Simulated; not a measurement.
BeSe (model cell, started as wurtzite): from the cell to its phonons. Symmetry: P6_3mc, No. 186, hexagonal system. Conventional cell: a = 3.616 Å, b = 3.616 Å, c = 5.962 Å, α = 90.00°, β = 90.00°, γ = 120.00°. Nearest to Be lie 4 Se at 2.22 to 2.23 Å. Nearest to Se lie 4 Be at 2.22 to 2.23 Å. Farther neighbours and most contacts between anions are not listed. The calculation used DFT PBEsol, scalar-relativistic, plane waves, PAW, with cutoff 420 eV, 6×6×4 k-mesh, 3×3×2 q-mesh, fixed occupations in one of its runs. The space group (within 0.01 Å) is P6_3mc and the volume per atom is 16.9 Å³. The gap on the k-mesh is 3.09 eV and the highest optical mode at the zone centre (no LO-TO term) is 562 cm⁻¹. The top of the zone-centre spectrum with the field is 570 cm⁻¹, the lowest optical zone-centre mode is 95.1 cm⁻¹ and the mean high-frequency dielectric constant is 6.12. The mean static dielectric constant is 7.67. The largest Born charge (third of the trace) is 1.49 e and the lowest mode on the q mesh (acoustic modes at Γ apart) is 73.7 cm⁻¹. The highest frequency on the path or at a solved wavevector is 588 cm⁻¹. The imaginary modes on the 3×3×2 q mesh are none. It took 2 runs, 4.5 min in all on 4 threads of Arm Neoverse V2, shared host (the runs of this entry). The structure is a minimum as far as tested: no mode is imaginary at the 6 irreducible wavevectors of the 3×3×2 mesh, and the softest away from the acoustic zeros lies at 74 cm⁻¹. Without the field, the optical modes at Γ span 95 to 562 cm⁻¹. The structure was built from a prototype and need not be the compound's stable phase. The program's warnings: phonon interpolation lacks quadrupole term. The program warns that the interpolation holds no quadrupole term, so branches close to Γ can be off in this crystal. The starting cell was built on a prototype and not taken from a measurement, so the phase need not exist. With the macroscopic field of the longitudinal modes the top of the zone-centre spectrum lies at 570 cm⁻¹, against 562 cm⁻¹ without it. Averaged over orientations, the strongest Raman line at 532 nm and 300 K is at 504 cm⁻¹, among the modes without the field; their longitudinal partners can be Raman active too. With the field response the log warns that the k mesh is coarse for the force constants too, so the frequencies may not be converged. These are harmonic frequencies at zero temperature: anharmonic shifts, linewidths and thermal expansion are left out.

```xyz
4
Lattice="3.6165 0.0000 0.0000 -1.8082 3.1320 0.0000 0.0000 0.0000 5.9620" Properties=species:S:1:pos:R:3 pbc="T T T"
Be    0.0000    2.0880    0.0033
Be    1.8082    1.0440    2.9844
Se    0.0000    2.0880    2.2324
Se    1.8082    1.0440    5.2134
```

[Logs are printed without paths, hosts, clocks, repeated set-up lines and the standing remarks that a program may print on its own settings, such as how far it seeks lower states.]

[Hosts, paths, dates, database ids (printed as entryN), source tags and the programs' standing remarks are cut or masked in the printed files.]
